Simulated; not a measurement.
# Structural relaxation of MgF2(100) slab (72 atoms), part 2 of 2

Wanted: the relaxed structure of MgF2(100) slab (72 atoms) and its electronic structure.

Kohn-Sham DFT, PBE, PAW (set soft_2), plane waves.

The cell: 24 Mg and 48 F. The Brillouin zone is sampled at Γ only, in a cell whose shortest periodic width is 9 Å.

So far. Step 3 (Relaxation): The relaxation changed the energy by -67.5 meV/atom, and atoms moved by 0.20 Å r.m.s., 0.50 Å at most.

### Step 5. Single point at the relaxed geometry

One more single point at the end of the walk gives the fuller output and checks the residual forces.

input.yaml

```yaml
crystal:
  lattice:
    - [9.156, 0.0, 0.0]
    - [0.0, 9.242, 0.0]
    - [0.0, 0.0, 18.75217]
  atoms:
    - { symbol: Mg, position: [0.00838, 0.49837, 0.31221] }
    - { symbol: Mg, position: [0.16645, 0.24913, 0.43895] }
    - { symbol: F, position: [0.00612, 0.34844, 0.38659] }
    - { symbol: F, position: [0.00301, 0.15351, 0.4904] }
    [... 62 atom lines left out ...]
    - { symbol: Mg, position: [0.66953, 0.00431, 0.56766] }
    - { symbol: Mg, position: [0.83546, 0.74558, 0.69536] }
    - { symbol: F, position: [0.66865, 0.86426, 0.6497] }
    - { symbol: F, position: [0.66892, 0.681, 0.74812] }
    - { symbol: F, position: [0.8349, 0.60421, 0.61611] }
    - { symbol: F, position: [0.83482, 0.89808, 0.52119] }
kpoints:
  mp_grid: { grid: [1, 1, 1] }
hamiltonian:
  xc: pbe
scf:
  occupations: { method: fixed }
output:
  forces: true
  populations: true
  dos:
    method: { smearing: { sigma: 0.1 } }
    de: 0.1
    projected: { site_lists: { F: [F], Mg: [Mg] } }
  eigenvalues: true
  write_density: true
  write_potential: true
  volumetric_format: npy
  elf: true
```

The run is started by

```bash
dft run input.yaml --threads 4 --pin off --max-ram 8192MiB --backend cpu --events-out ev --progress --plain --runs-dir out
```

Numbers of over 12 decimals in the logs are rounded to 6 here.

Log:

```text
[...]
Crystal: 72 atoms, lattice volume = 1586.804 Å³
Basis set: ecut = 420 eV, 31075 PW (Γ), exchange–correlation on 128×128×256 points (8 copies of the dense FFT grid, shifted against one another)
Bands: 360, of which v1, the nominal top of the filled ones, is band 288 counted from 1 (287 counted from 0)
Symmetry: 1 space group operations
[...]
k-points: 1
[...]
SCF iter   1: F=—  HF=-85083.402374 eV  |F-HF|=—  |Δ(HF+E_count)|=         —  Δρ=1.20e-3  dr2=2.47e-2  ethr=1.77e-3  ⟨swp⟩=5.0  Hψ=1175  notcnv=0  defer=70
[...]
SCF iter   7: F=-85083.434868 eV  HF=-85083.434868 eV  |F-HF|=1.88e-7  |Δ(HF+E_count)|=   2.38e-6  Δρ=2.49e-6  dr2=5.32e-8  ethr=1.74e-11  ⟨swp⟩=24.0  Hψ=3610  notcnv=0
SCF 1 converged in 7 iterations: F = -85083.434868 eV  dr2 = 5.32e-8
[...]
WARN: The output density's exchange-correlation potential varies sharply where the density is thin. Do not read a vacuum level from v_tot or v_xc, or from such a field of the output density. On a cell that repeats whose density bears no net charge and no dipole along the vacuum's axis use v_es (v_loc + v_h of the components); [...]
SCF converged after 7 iterations
Free energy (F): -85083.434868 eV
[...]
Internal energy: -85083.434868 eV  (E = F + TS)
E sigma→0 (E₀):  -85083.434868 eV
Fermi energy:    -1.891228 eV
[...]
--- Forces (eV/Å), atoms counted from 1 ---
  atom   1  Mg    -1.81587963    -1.00981653    -0.44357024
  atom   2  Mg    -0.00013167    -0.00151980    -0.00783158
  atom   3  F     -0.13877402    -0.12673620     0.72757233
  atom   4  F      0.00038373    -0.00209410     0.00538016
  atom   5  F     -0.48014963     1.25472233     0.95521646
  atom   6  F      0.95191920     0.97251013    -0.06478944
  atom   7  Mg    -0.00047095     0.00092691    -0.01113203
  atom   8  Mg    -0.00022995     0.00084690    -0.00908822
  atom   9  F     -0.00007429    -0.00019054     0.00866680
  atom  10  F      0.00008012    -0.00145921     0.00324136
  atom  11  F     -0.00077659     0.00245405     0.00679957
  atom  12  F     -0.00000065     0.00278397     0.00699452
  atom  13  Mg    -0.40459338    -1.45495112    -0.32058335
  atom  14  Mg     0.00020315     0.00038151    -0.00776744
[...]
atom  71  F      0.00047276     0.00374297     0.00641280
  atom  72  F     -0.00100823     0.00121285     0.00497760
  max |Σ_I F_I| component: 9.82e-5 eV/Å
--- Band table (eV) ---
[...]
--- Löwdin populations: 72 sites ---
  site symbol       q [e]
     0     Mg      8.3165
     1     Mg      8.3451
     2      F      7.7800
[...]
71      F      7.7789
  spilling = 0.004435 (of n_electrons = 576.000000)
```

Wall time 22 s (4 threads of Arm Neoverse V1, shared host); peak memory 1.8 GiB; 84 s of CPU time.

The program notes that the exchange-correlation potential is rough where the density is thin.

The run gave:

- free energy: -85083.4349 eV
- free energy per atom: -1181.7144 eV/atom
- SCF cycles: 7
- r.m.s. force component: 0.6513 eV/Å
- longest force: 5.501 eV/Å
- Fermi energy: -1.891 eV
- gap (highest filled to lowest empty level): 4.873 eV
- potential in mid-vacuum, over the Fermi level: 8.043 eV
- potential 4.5 Å over the upper face: 8.039 eV
- potential 4.5 Å under the lower face: 8.047 eV
- spilling of the projection: 0.004435

Neighbours are counted within 2.58 Å (F-Mg), the cutoffs taken from the relaxation.

Length of the force by element and coordination:

| element | coordination | atoms | mean length of the force (eV/Å) | spread | least | most |
| --- | --- | --- | --- | --- | --- | --- |
| F | all | 48 | 0.475 | 0.822 | 0.0023 | 4.14 |
| F | 2 | 12 | 0.747 | 0.894 | 0.0023 | 2.89 |
| F | 3 | 36 | 0.384 | 0.775 | 0.005 | 4.14 |
| Mg | all | 24 | 0.620 | 1.28 | 0.0075 | 5.50 |
| Mg | 5 | 12 | 1.23 | 1.59 | 0.0081 | 5.50 |
| Mg | 6 | 12 | 0.0099 | 0.002 | 0.0075 | 0.0139 |

Löwdin charges by element and coordination (they lack the spilled electrons, 0.035 e an atom on average):

| element | coordination | atoms | mean charge (e) | spread | least | most |
| --- | --- | --- | --- | --- | --- | --- |
| F | all | 48 | -0.783 | 0.005 | -0.797 | -0.777 |
| F | 2 | 12 | -0.790 | 0.005 | -0.797 | -0.780 |
| F | 3 | 36 | -0.780 | 0.0019 | -0.788 | -0.777 |
| Mg | all | 24 | 1.67 | 0.016 | 1.65 | 1.69 |
| Mg | 5 | 12 | 1.69 | 0.0022 | 1.68 | 1.69 |
| Mg | 6 | 12 | 1.66 | 7.0e-4 | 1.65 | 1.66 |

States in the cell by windows of 1 eV, zero at the Fermi level; the larger projections on atomic orbitals stand beside the total:

| from (eV) | to (eV) | total | F p |
| --- | --- | --- | --- |
| -10 | -6 | 0.0 | 0.0 |
| -6 | -5 | 18.4 | 16.9 |
| -5 | -4 | 49.6 | 47.2 |
| -4 | -3 | 82.0 | 80.3 |
| -3 | -2 | 79.8 | 78.8 |
| -2 | -1 | 47.4 | 46.7 |
| -1 | 0 | 9.4 | 9.3 |
| 0 | 1 | 1.5 | 1.4 |
| 1 | 4 | 0.0 | 0.0 |
| 4 | 5 | 1.8 | 0.0 |

With fixed occupations the program's Fermi level is the highest filled level; weight inside the gap is the broadening of levels at its edges.

Between -26 and -10 eV lie 96 more states.

The stored curve holds about 384 of the 576 electrons; the rest, give or take the few that broadening carries across the Fermi level, lie in deeper levels below its range.

The levels nearest the highest filled one (over half full), pooled over k-points and spins:

| level less the highest filled one (eV) | occupation |
| --- | --- |
| -1.02 | 2 |
| -1.00 | 2 |
| -0.821 | 2 |
| -0.522 | 2 |
| -0.300 | 2 |
| 0 | 2 |
| 4.87 | 0 |
| 5.32 | 0 |
| 6.43 | 0 |
| 6.57 | 0 |
| 6.90 | 0 |
| 7.08 | 0 |

Planar average of the electrostatic potential energy along the normal, with the Fermi level as zero, after a running mean with a triangular window 4 Å wide at its base:

| height (Å) | potential energy (eV) |
| --- | --- |
| 0.0 | 8.04 |
| 0.6 | 8.05 |
| 1.0 | 8.06 |
| 1.6 | 8.06 |
| 2.2 | 8.06 |
| 2.6 | 8.00 |
| 3.2 | 7.57 |
| 3.7 | 6.83 |
| 4.2 | 5.15 |
| 4.8 | 2.88 |
| 5.3 | 1.22 |
| 5.9 | -0.52 |
| 6.4 | -1.43 |
| 6.9 | -1.73 |
| 7.5 | -1.79 |
| 7.9 | -1.79 |
| 8.5 | -1.76 |
| 9.1 | -1.71 |
| 9.5 | -1.73 |
| 10.1 | -1.70 |
| 10.7 | -1.72 |
| 11.1 | -1.66 |
| 11.7 | -1.61 |
| 12.2 | -1.51 |
| 12.7 | -1.11 |
| 13.3 | -0.02 |
| 13.8 | 1.32 |
| 14.4 | 3.51 |
| 14.9 | 5.66 |
| 15.4 | 6.80 |
| 16.0 | 7.67 |
| 16.4 | 7.94 |
| 17.0 | 8.01 |
| 17.6 | 8.03 |
| 18.0 | 8.03 |
| 18.6 | 8.04 |

Electrostatic potential energy in the cb plane at fractional x = 0.002, with atoms of Mg and F within 0.2 Å of it. With pseudopotentials it is smooth inside the atoms' cores, unlike the true potential.

Ten even steps from '0' (-45 eV) to '9' (7 eV), each cell a mean:
```
99999999999860017899998610378999999999999999
99999999999974357579998865763499999999999999
99999999999998883018999888840079999999999999
99999999999999994017999999961289999999999999
99999999999999998678899999998889899999999999
99999999999999999998877999999998327999999999
99999999999999999999511799999996005999999999
99999999999988889999500688899998437999999999
99999999999876678999855765789999999999999999
99999999999840058999998610379999999999999999
99999999999830038999998500178999999999999999
99999999999862268899998732577899999999999999
99999999999987773269999877851179999999999999
99999999999999970038999999950069999999999999
99999999999999994268999999984589999999999999
99999999999999999888889999999988769999999999
99999999999999999998624899999997105999999999
99999999999999999999400799999997105999999999
99999999999988889999623777889999769999999999
99999999999875468999988732589999999999999999
99999999999861027899998500279999999999999999
```
Columns run along c (18.8 Å; values clipped at the 3rd and 97th percentile), rows up along b (9.2 Å). Atoms in or near the plane, at fractional coordinates: Mg at (0.31, 0.50), F at (0.39, 0.35), F at (0.49, 0.15), Mg at (0.57, 0.50), F at (0.65, 0.36), F at (0.75, 0.18), Mg at (0.32, 0.98), F at (0.40, 0.85), F at (0.49, 0.65), Mg at (0.57, 0.00), F at (0.65, 0.86), F at (0.75, 0.68).

Valence density in the cb plane at fractional x = 0.002, with atoms of Mg and F within 0.2 Å of it. It is the smooth field of the valence electrons, not physical close to the nuclei.

Values in units of 1e0 e/Å³, 11 rows by 16 columns, each cell a mean:
```
0.0 0.0 0.0 0.0 1.3 6.3 0.7 0.1 0.8 3.2 1.3 0.1 0.0 0.0 0.0 0.0
0.0 0.0 0.0 0.0 0.0 0.5 6.3 0.2 0.0 0.3 6.2 0.3 0.0 0.0 0.0 0.0
0.0 0.0 0.0 0.0 0.0 0.1 1.0 0.3 0.2 0.1 0.5 0.7 0.8 0.0 0.0 0.0
0.0 0.0 0.0 0.0 0.0 0.0 0.1 3.5 2.7 0.0 0.0 2.9 4.0 0.0 0.0 0.0
0.0 0.0 0.0 0.0 0.4 0.8 0.0 1.3 1.3 1.1 0.0 0.3 0.3 0.0 0.0 0.0
0.0 0.0 0.0 0.0 3.9 6.9 0.1 0.0 2.1 9.0 0.2 0.0 0.0 0.0 0.0 0.0
0.0 0.0 0.0 0.0 0.2 0.9 3.2 0.1 0.1 0.5 4.7 0.2 0.0 0.0 0.0 0.0
0.0 0.0 0.0 0.0 0.0 0.8 3.9 0.1 0.0 0.2 3.2 0.3 0.1 0.0 0.0 0.0
0.0 0.0 0.0 0.0 0.0 0.0 0.1 1.7 1.1 0.0 0.1 2.0 3.0 0.0 0.0 0.0
0.0 0.0 0.0 0.0 0.0 0.0 0.1 3.5 2.4 0.1 0.0 1.5 2.2 0.0 0.0 0.0
0.0 0.0 0.0 0.0 0.9 4.3 0.0 0.2 2.0 7.0 0.0 0.0 0.1 0.0 0.0 0.0
```
Columns run along c (18.8 Å), rows up along b (9.2 Å). Atoms in or near the plane, at fractional coordinates: Mg at (0.31, 0.50), F at (0.39, 0.35), F at (0.49, 0.15), Mg at (0.57, 0.50), F at (0.65, 0.36), F at (0.75, 0.18), Mg at (0.32, 0.98), F at (0.40, 0.85), F at (0.49, 0.65), Mg at (0.57, 0.00), F at (0.65, 0.86), F at (0.75, 0.68).

Mean Löwdin charges: F -0.78, Mg +1.67 e (they miss 0.44 % of the electrons, so they add up to more than the cell's charge). The potential stands 8.04 eV above the highest filled level over the upper face and 8.05 eV under the lower one, a reading of the ionisation potential at this level on the run's k-points.

The surroundings of Mg67, picked at random, nearest first, numbered as they follow in the input and with coordinates relative to it.

| atom | x | y | z | distance (Å) | bonds | Löwdin charge (e) | Fx | Fy | Fz (eV/Å) |
| --- | --- | --- | --- | --- | --- | --- | --- | --- | --- |
| Mg67 | 0.00 | 0.00 | 0.00 | 0.00 | 6 | 1.66 | 0.00 | 0.00 | -0.01 |
| F72 | 1.51 | -0.98 | -0.87 | 2.00 | 3 | -0.78 | 0.00 | 0.00 | 0.00 |
| F35 | 1.52 | 0.95 | 0.91 | 2.01 | 3 | -0.78 | 0.00 | 0.00 | 0.01 |
| F60 | -1.52 | -0.98 | -0.87 | 2.01 | 3 | -0.78 | 0.00 | 0.00 | 0.01 |
| F69 | -0.01 | -1.29 | 1.54 | 2.01 | 3 | -0.78 | 0.00 | 0.00 | 0.01 |
| F23 | -1.54 | 0.95 | 0.89 | 2.01 | 3 | -0.78 | 0.00 | 0.00 | 0.01 |
| F28 | -0.01 | 1.39 | -1.47 | 2.02 | 3 | -0.78 | 0.00 | 0.00 | 0.00 |
| Mg43 | 3.04 | -0.01 | 0.01 | 3.04 | 6 | 1.66 | 0.00 | 0.00 | -0.01 |
| Mg55 | -3.05 | -0.02 | 0.00 | 3.05 | 6 | 1.66 | 0.00 | 0.00 | -0.01 |
| F63 | 0.01 | -1.35 | -3.24 | 3.51 | 3 | -0.78 | -0.19 | -0.57 | 0.20 |
| Mg20 | -1.53 | 2.20 | 2.42 | 3.61 | 5 | 1.69 | 0.00 | 0.00 | -0.01 |
| Mg32 | 1.52 | 2.21 | 2.42 | 3.61 | 5 | 1.69 | 0.00 | 0.00 | -0.01 |
| F64 | -0.01 | -3.32 | -1.49 | 3.64 | 3 | -0.78 | 0.00 | 0.00 | 0.01 |

The column of bonds counts only the pairs F-Mg within 2.58 Å; other neighbours, such as metal atoms beside each other in a compound, aren't counted, and periodic images can show an atom twice.

### Step 6. What came out

- energy change in the relaxation: -67.54 meV/atom
- r.m.s. displacement: 0.198 Å
- largest displacement: 0.496 Å
- free energy per atom: -1181.7144 eV/atom
- r.m.s. force component: 0.6513 eV/Å
- gap (highest filled to lowest empty level): 4.873 eV
- potential in mid-vacuum, over the Fermi level: 8.043 eV
- wall time of the 3 DFT runs: 90 s

In words: Relaxation lowers the energy by 67.5 meV/atom and moves atoms by 0.20 Å r.m.s.; the r.m.s. force component goes from 1.0 to 0.65 eV/Å, held atoms included, and the gap from 4.90 to 4.87 eV. By the final cutoffs no bond was broken or made. First to last step the energy falls by 4.863 eV; the largest move, 0.50 Å, is that of F70. The F-Mg bonds go from 1.992 Å (spread 0.102) to 2.001 Å (spread 0.068). With the cutoffs above, 75 % of F atoms have 3 and 50 % of Mg atoms have 5 and as many 6 bonded neighbours. Between filled and empty levels lie 4.87 eV at Γ alone; the mesh holds the band edges only if they fold onto it, so the gap at this level can be narrower or closed, and states at the surface or the caps may set it. The potential stands 8.04 eV above the highest filled level over the upper face and 8.05 eV under the lower one, a reading of the ionisation potential at this level on the run's k-points.

What to keep in mind: 24 atoms were held in place, and force statistics include the forces on them.

[Logs are printed without paths, hosts, clocks, repeated set-up lines and the standing remarks that a program may print on its own settings, such as how far it seeks lower states.]

[Hosts, paths, dates, database ids (printed as entryN), source tags and the programs' standing remarks are cut or masked in the printed files.]
